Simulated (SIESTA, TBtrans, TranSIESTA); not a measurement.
# Transport through 5 layers of MgO(001) between Pd(100) leads

How does 5 layers of MgO(001) between Pd(100) leads carry current as the voltage rises? The current runs along the third cell vector; the first and last atoms are layers of the leads.

Program: SIESTA 5.4.2, TranSIESTA 5.4.2 and TBtrans 5.4.2. Level of theory: PBE, numerical atomic orbitals (DZP), PseudoDojo norm-conserving files converted to PSML; Green functions with half-infinite leads, in the first sound run; inputs show where later runs differ. Results are calculated unless marked as measured.

In doubt: a PseudoDojo file used here is known to give poor structures and forces, which bears on pressures, cells, forces and phonons.

**1. Starting point**

The cell holds 23 atoms: 13 Pd, 5 O and 5 Mg. Cell: a = 2.786 Å, b = 2.786 Å, c = 36.660 Å, α = 90.0°, β = 90.0°, γ = 90.0°. Regions: left electrode layer, 4 atoms (4 Pd); scattering region, 15 atoms (5 Pd, 5 O and 5 Mg); right electrode layer, 4 atoms (4 Pd). The structure's axis is c.

Coordinates:

```xyz
23
Lattice="2.7860 0.0000 0.0000 0.0000 2.7860 0.0000 0.0000 0.0000 36.6600" Properties=species:S:1:pos:R:3 pbc="T T T"
Pd    0.0000    0.0000    0.9850
Pd    1.3930    1.3930    2.9550
Pd    0.0000    0.0000    4.9250
Pd    1.3930    1.3930    6.8950
Pd    0.0000    0.0000    8.8650
Pd    1.3930    1.3930   10.8350
O     1.3930    1.3930   12.9850
Mg    0.0000    0.0000   12.9850
O     0.0000    0.0000   15.1650
Mg    1.3930    1.3930   15.1650
O     1.3930    1.3930   17.3450
Mg    0.0000    0.0000   17.3450
O     0.0000    0.0000   19.5250
Mg    1.3930    1.3930   19.5250
O     1.3930    1.3930   21.7050
Mg    0.0000    0.0000   21.7050
Pd    1.3930    1.3930   23.8550
Pd    0.0000    0.0000   25.8250
Pd    1.3930    1.3930   27.7950
Pd    0.0000    0.0000   29.7650
Pd    1.3930    1.3930   31.7350
Pd    0.0000    0.0000   33.7050
Pd    1.3930    1.3930   35.6750
```

**2. One principal layer of the lead**

First the electrode alone: a periodic run of one principal layer, saved for the self-energies. Its Fermi level is the reference for all that follows.

ELEC.fdf reads:

```
SystemLabel ELEC
NumberOfAtoms 4
NumberOfSpecies 3
%block ChemicalSpeciesLabel
  1 46 Pd
  2 8 O
  3 12 Mg
%endblock ChemicalSpeciesLabel
LatticeConstant 1.0 Ang
%block LatticeVectors
  2.786001 0.000000 0.000000
  0.000000 2.786001 0.000000
  0.000000 0.000000 7.880000
%endblock LatticeVectors
AtomicCoordinatesFormat Ang
%block AtomicCoordinatesAndAtomicSpecies
  0.000000 0.000000 0.985000 1
  1.393000 1.393000 2.955000 1
  0.000000 0.000000 4.925000 1
  1.393000 1.393000 6.895000 1
%endblock AtomicCoordinatesAndAtomicSpecies
XC.Functional GGA
XC.Authors PBE
PAO.BasisSize DZP
PAO.EnergyShift 0.01 Ry
PAO.SplitNorm 0.15
Mesh.Cutoff 300 Ry
ElectronicTemperature 300 K
Spin non-polarized
MaxSCFIterations 200
SCF.MustConverge true
SCF.DM.Tolerance 0.0001
SCF.H.Tolerance 0.001 eV
SCF.Mixer.Method Pulay
SCF.Mixer.Weight 0.05
SCF.Mixer.History 10
WriteMullikenPop 1
%block kgrid.MonkhorstPack
  10 0 0 0.0
  0 10 0 0.0
  0 0 12 0.0
%endblock kgrid.MonkhorstPack
Diag.ParallelOverK true
TS.HS.Save true
TS.DE.Save true
```

Run with:

```bash
$ OMP_NUM_THREADS=1 mpirun -n 4 siesta ELEC.fdf > main.lead.out
```

The program printed:

```text
[set-up: chosen lines alone; mixer, timer, moment and ruler lines and repeats of a warning are left out throughout]
                           *  WELCOME TO SIESTA  *
reinit: Reading from file ELEC.fdf
reinit: System Label: ELEC
Semicore shell(s) with  8 electrons included in the valence for Pd
Semicore shell(s) with  8 electrons included in the valence for Mg
%block PAO.Basis                 # Define Basis set
# WARNING: This information might be incomplete!
Pd                    5                    # Species label, number of l-shells
 n=4   0   1                         # n, l, Nzeta
   2.568
   1.000
 n=5   0   2                         # n, l, Nzeta
   7.504      5.540
   1.000      1.000
 n=4   1   1                         # n, l, Nzeta
   2.914
   1.000
 n=5   1   1                         # n, l, Nzeta
   7.504
   1.000
 n=4   2   2                         # n, l, Nzeta
   4.908      3.224
   1.000      1.000
O                     2                    # Species label, number of l-shells
 n=2   0   2                         # n, l, Nzeta
   3.532      2.299
   1.000      1.000
 n=2   1   2 P   1                   # n, l, Nzeta, Polarization, NzetaPol
   4.300      2.782
   1.000      1.000
Mg                    4                    # Species label, number of l-shells
 n=2   0   1                         # n, l, Nzeta
   2.332
   1.000
 n=3   0   2                         # n, l, Nzeta
   7.124      5.248
   1.000      1.000
 n=2   1   1                         # n, l, Nzeta
   2.593
   1.000
 n=3   1   1                         # n, l, Nzeta
   7.124
   1.000
%endblock PAO.Basis
siesta: System type = bulk
initatomlists: Number of atoms, orbitals, and projectors:      4    76    72
redata: Spin configuration                          = none
redata: Mesh Cutoff                                 =   300.0000 Ry
redata: Max. number of SCF Iter                     =      200
Total number of electrons:    72.000000
siesta: k-grid: Number of k-points = 660
Attempting to read DM from file... Failed...
InitMesh: MESH = 30 x 30 x 90 = 81000
InitMesh: Mesh cutoff (required, used) =   300.000   320.466 Ry
[...]
iscf     Eharris(eV)        E_KS(eV)     FreeEng(eV)     dDmax    Ef(eV) dHmax(eV)
   scf:    1   -14725.057125   -14742.660326   -14742.678806  0.466434 -4.841971  2.662520
   scf:    2   -14743.026664   -14742.847388   -14742.866077  0.018898 -4.928689  2.325930
   scf:    3   -14743.662097   -14743.442503   -14743.462160  0.126323 -5.528713  0.020586
   scf:    4   -14743.442671   -14743.442655   -14743.462386  0.002523 -5.523329  0.028865
   scf:    5   -14743.442400   -14743.442531   -14743.462497  0.002480 -5.542450  0.002023
   scf:    6   -14743.442509   -14743.442523   -14743.462489  0.000555 -5.545752  0.008646
   scf:    7   -14743.442534   -14743.442531   -14743.462497  0.000511 -5.543014  0.001032
   scf:    8   -14743.442531   -14743.442531   -14743.462497  0.000015 -5.543115  0.000765
SCF Convergence by DM+H criterion
max |DM_out - DM_in|         :     0.0000151818
max |H_out - H_in|      (eV) :     0.0007647690
SCF cycle converged after 8 iterations
[...]
siesta: E_KS(eV) =           -14743.4425
[...]
Max    0.003963    constrained
[...]
siesta: Final energy (eV):
siesta:  Band Struct. =   -2363.093349
siesta:       Kinetic =    4937.401867
siesta:       Hartree =    2874.045468
siesta:         Edftu =       0.000000
siesta:       Eso     =       0.000000
siesta:    Ext. field =       0.000000
siesta:         Exch. =   -2170.449591
siesta:         Corr. =    -130.508241
siesta:     Bulk bias =       0.000000
siesta:   Exch.-corr. =   -2300.957832
siesta:  Ion-electron =  -11146.186154
siesta:       Ion-ion =   -9107.745880
siesta:       Ekinion =       0.000000
siesta: D3 dispersion =       0.000000
siesta:         Total =  -14743.442531
siesta:         Fermi =      -5.543115
[...]
WARNING: BASIS_ENTHALPY and BASIS_HARRIS_ENTHALPY files are deprecated. They will be removed in future releases.
[...]
Mulliken Atomic Populations:
Atom #   charge [q] valence [e]  Species
     1    -0.000000   18.000000  Pd
     2     0.000000   18.000000  Pd
     3    -0.000000   18.000000  Pd
     4     0.000000   18.000000  Pd
--------------------
 Total     0.000000
[...]
Job completed
Job completed
```

The job ended after 13 s (4 MPI ranks of Intel Xeon Platinum 8375C at 2.90GHz (Ice Lake), shared host; peak memory 0.77 GiB).

Numbers from this step:

| Property | Result |
| --- | --- |
| free energy | -14743.4625 eV |
| Fermi energy | -5.543 eV |
| orbitals | 76 |
| largest coupling past the next principal layer | 0 eV |

SIESTA lists orbital radii in bohr. The longest on the lead's atoms, 7.50 bohr, is 3.97 Å, so two such orbitals overlap up to 7.94 Å; the nearest atoms of layers two apart are 10.05 Å apart. The projectors of the pseudopotentials let the Hamiltonian reach a little farther than the overlap.

A principal layer may touch only the next one. The stored Hamiltonian has no element past the next layer.

[end of part 1 of 5]

[Logs are printed without paths, hosts, clocks, repeated set-up lines and the standing remarks that a program may print on its own settings, such as how far it seeks lower states.]

[Hosts, paths, dates, database ids (printed as entryN), source tags and the programs' standing remarks are cut or masked in the printed files.]

[The hand estimate by Mott's formula is printed only where it lies within 25 % of the full integral.]
